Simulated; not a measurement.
# Stack of 1T-CrTe2 under 1T-PtSSe, shifted by two thirds of the diagonal in a perpendicular field, part 4 of 4

Wanted: the out-of-plane response of the stack of 1T-CrTe2 under 1T-PtSSe, shifted by two thirds of the diagonal. A positive field points along +c.

Plane-wave DFT, PBE-D4, built-in PAW.

So far. Step 10 (Relaxing in the field, field -0.1 V/Å): The dipole is -0.117 e·Å, -0.0704 e·Å from its value without field. Step 11 (Response, atoms relaxed): The induced dipole is that of a conductor 11.27 Å thick.

### 12. A changed input

This step: plane-wave DFT, PBE-D4, built-in PAW.

An input spoilt on purpose, to show how the run answers: it repeats the earlier run at 0.1 V/Å with efield.ramp_position from 0.9548 to 0.488, and scf.max_iter set to 80.

The input, input.yaml:

```yaml
crystal:
  lattice:
    - [3.6238402868, 0.0, 0.0]
    - [-1.8119201434, 3.1383377476, 0.0]
    - [0.0, 0.0, 27.6312921604]
  atoms:
    - { symbol: Te, position: [0.6666666667, 0.3333333333, 0.3257176663], spin: -0.13 }
    - { symbol: Cr, position: [0.0, 0.0, 0.3864275114], spin: 2.6 }
    - { symbol: Te, position: [0.3333333333, 0.6666666667, 0.4466959554], spin: -0.13 }
    - { symbol: Se, position: [0.3333333333, 0.6666666667, 0.5814177225] }
    - { symbol: Pt, position: [0.6666666667, 0.3333333333, 0.6302739722] }
    - { symbol: S, position: [0.0, 0.0, 0.6742823337] }
magnetization:
  spin_polarized: true
kpoints:
  mp_grid: { grid: [18, 18, 1] }
  band_path:
    path: [[0, 0, 0], [0.5, 0, 0], [0.33333333, 0.33333333, 0], [0, 0, 0]]
    npoints: 16
hamiltonian:
  xc: pbe
  dispersion: d4
scf:
  occupations: { method: fermi_dirac, width: 0.02585 }
  convergence: { dr2_threshold: 1.0e-10 }
  max_iter: 80
efield:
  axis: 3
  dipole_correction: true
  ramp_position: 0.488
  ramp_width: 0.0785
  amplitude: 0.1
output:
  write_potential: true
  write_density: true
  volumetric_format: npy
```

Command:

```
$ dft run input.yaml --threads 4 --pin off --max-ram 12288MiB --backend cpu --events-out ev --progress --plain --runs-dir out
```

Numbers of over 12 decimals in the logs are rounded to 6 here.

What it wrote:

```text
[...]
Crystal: 6 atoms, lattice volume = 314.246 Å³
Basis set: ecut = 420 eV, 6033 PW (Γ)
Bands: 54, of which v1, the nominal top of the filled ones, is band 43 counted from 1 (42 counted from 0)
Symmetry: 6 space group operations
k-points: 37 of 324 (time reversal used)
[...]
Starting moments: Σ|m| = 2.86 μB on 3 of 6 sites
[...]
SCF iter   1: F=—  HF=-36235.561047 eV  |F-HF|=—  |Δ(HF+E_count)|=         —  Δρ=2.75e-2 (↑2.75e-2 ↓2.66e-2)  dr2=1.37e1  dr2_m=6.76e-2  M=2.122 μB ∫|m|=2.672 μB  β_m=1.00  ethr=3.10e-3  p=-0.719 e·Å  D=-4.14e-1 V/Å  ΔV_dip=11.44 eV  dr2_dipole=1.51e1  V_vac-E_F(+/−)=-1.06/-5.64 eV  ⟨swp⟩=10.5  Hψ=18714  notcnv=0
[...]
SCF iter  19: F=-36233.483329 eV  HF=-36233.483329 eV  |F-HF|=7.28e-12  |Δ(HF+E_count)|=  7.28e-12  Δρ=2.01e-8 (↑2.01e-8 ↓1.42e-8)  dr2=1.51e-11  dr2_m=2.08e-13  M=2.333 μB ∫|m|=3.273 μB  ethr=1.00e-12  p=-0.752 e·Å  D=-4.33e-1 V/Å  ΔV_dip=11.97 eV  dr2_dipole=2.17e-12  V_vac-E_F(+/−)=-0.54/-5.79 eV  ⟨swp⟩=13.0  Hψ=15547  notcnv=0
WARN: efield: at this solve's end the planar-averaged density reaches 1.75e0 e/Å³ inside the ramp window [0.4518, 0.6027] (bound 1e-5 e/Å³); the window's nearer edge stands 0.00 Å from this solve's nearest atom along the axis. Its free energy, forces, stress, dipole, levels and responses can be off, and this figure does not tell by how much. The cell may have no vacuum along `efield.axis`. A short vacuum, a low `basis.ecutwfc` or `basis.ecutrho_ratio` and negative occupations (`scf.occupations.method`) can put density there. See the manual's quickstart, § The vacuum guard
SCF 1 converged in 19 iterations: F = -36233.483329 eV  dr2 = 1.51e-11
[...]
SCF converged after 19 iterations
Magnetization: 2.3326 μB (44.1663 up, 41.8337 down)
Absolute magnetization: 3.2763 μB (∫|ρ↑−ρ↓|, with the PAW one-centre terms)
[...]
Per-site moments (μB) at R_I (Å): [(-0.136910, 1.106191), (2.500893, 1.103051), (-0.137348, 1.103051), (0.00908309, 1.027100), (0.033294, 0.998223), (0.018907, 0.998223)]
Free energy (F): -36233.483329 eV
[...]
Internal energy: -36233.471790 eV  (E = F + TS)
E sigma→0 (E₀):  -36233.477559 eV
Entropy (-TS):   -0.011539 eV (-1.923 meV/atom)
Fermi energy:    2.000966 eV
Dipole field:    D = -0.433161 V/Å  (p = -0.752242 e·Å, saw-weighted, corrected)
Work function:   not extracted (applied field tilts the vacuum); planar V_es + V_field profile in the machine report
[...]
Vacuum region:   at the solve's end the planar-averaged density reaches 1.75e0 e/Å³ inside the ramp window [0.4518, 0.6027] (bound 1e-5 e/Å³)
[...]
--- Band table (eV; the first three rows and the last of 74) ---
  k-point 0 ↑: bands = [... 39 lower, 0.9550, 0.9751, 0.9751, 1.5241, 3.3843, 3.3843, 3.9056, 3.9056, ... 7 higher]
  k-point 1 ↑: bands = [... 39 lower, 0.8876, 0.9502, 1.0278, 1.5705, 3.1523, 3.3286, 3.6714, 3.8589, ... 7 higher]
  k-point 2 ↑: bands = [... 39 lower, 0.7435, 0.8837, 1.0422, 1.6882, 2.6475, 3.1435, 3.1930, 3.7173, ... 7 higher]
  k-point 36 ↓: bands = [... 39 lower, -0.2431, 0.3439, 0.8383, 1.9744, 2.7253, 3.9868, 4.1039, 4.1622, ... 7 higher]
```

Run time: 45 s. Hardware: 4 threads of Intel Xeon Gold 6455B (Sapphire Rapids), shared host; peak memory 1.7 GiB; 2.9 min of CPU time.

```tsv
quantity	this run	earlier run	difference
dipole along the normal (e·Å)	-0.7522	0.02432	-0.78
total moment (μB)	2.333	2.442	-0.11
```

What moves beyond 0.01 in its unit (for the dipole 0.5 % and 5e-5 e·Å): dipole along the normal (-0.777 e·Å) and total moment (-0.109 μB).

With the ramp this near the atoms the program warns of density in it; these numbers are not the system's.

### 13. Varying the input

Another changed input: it repeats the earlier run at 0.1 V/Å with basis.ecutwfc to 36.7 Ry and scf.n_extra_bands to 1.

Edit input.yaml of step 12 so:

```diff
@@ -25,3 +25,3 @@
   convergence: { dr2_threshold: 1.0e-10 }
-  max_iter: 80
+  n_extra_bands: 1
 efield:
@@ -29,3 +29,3 @@
   dipole_correction: true
-  ramp_position: 0.488
+  ramp_position: 0.9548
   ramp_width: 0.0785
@@ -36 +36,3 @@
   volumetric_format: npy
+basis:
+  ecutwfc: "36.7 Ry"
```

What it wrote:

```text
Error: inconsistent input (scf.n_extra_bands): n_bands = 44 cannot host the net starting moment |Σ_I m_I| = 2.3400 μB: with N_el = 86 the majority spin channel must hold (N_el + |M|)/2 = 44.1700 electrons at no more than one per band — at least 45 bands (44 bands cap the reachable moment at 2·n_bands − N_el = 2.0000 μB); raise scf.n_extra_bands until at least 45 bands are solved (omitted, it auto-derives to 54) or lower the seeds (crystal.atoms[].spin / magnetization.per_species / magnetization.initial_magnetization)
```

Run time: 0.06 s. Hardware: 4 threads; peak memory 0.11 GiB.

The input was rejected at the start.

The program's message: “Error: inconsistent input (scf.n_extra_bands): n_bands = 44 cannot host the net starting moment |Σ_I m_I| = 2.3400 μB: with N_el = 86 the majority spin channel must hold (N_el + |M|)/2 = 44.1700 elect …”

### 14. What came out

```
gap without field                             : none
work function, upper face                     : 5.77 eV
step between the vacuum levels                : 0.740 eV
equivalent conductor thickness, atoms held    : 11.3 Å
equivalent conductor thickness, atoms relaxed : 11.3 Å
```

In words: The induced dipole equals that of a perfect conductor 11.26 Å thick, while the outer atoms lie 9.63 Å apart. The two faces differ: the vacuum level above lies 0.74 eV higher than the one below. There is no gap over 0.03 eV, with or without the field. For an open d or f shell that can be the fault of a semilocal functional without a Hubbard term. The magnetic order is the one reached from the typed start; other orders were not compared. Spin-orbit coupling is left out, which matters for the bands of elements this heavy.

[Logs are printed without paths, hosts, clocks, repeated set-up lines and the standing remarks that a program may print on its own settings, such as how far it seeks lower states.]

[Hosts, paths, dates, database ids (printed as entryN), source tags and the programs' standing remarks are cut or masked in the printed files.]

[Maps of the electrostatic potential energy from the program leave out the sawtooth potential of an applied field or a dipole correction, so their vacuum need not be flat; planar profiles and work functions include it.]
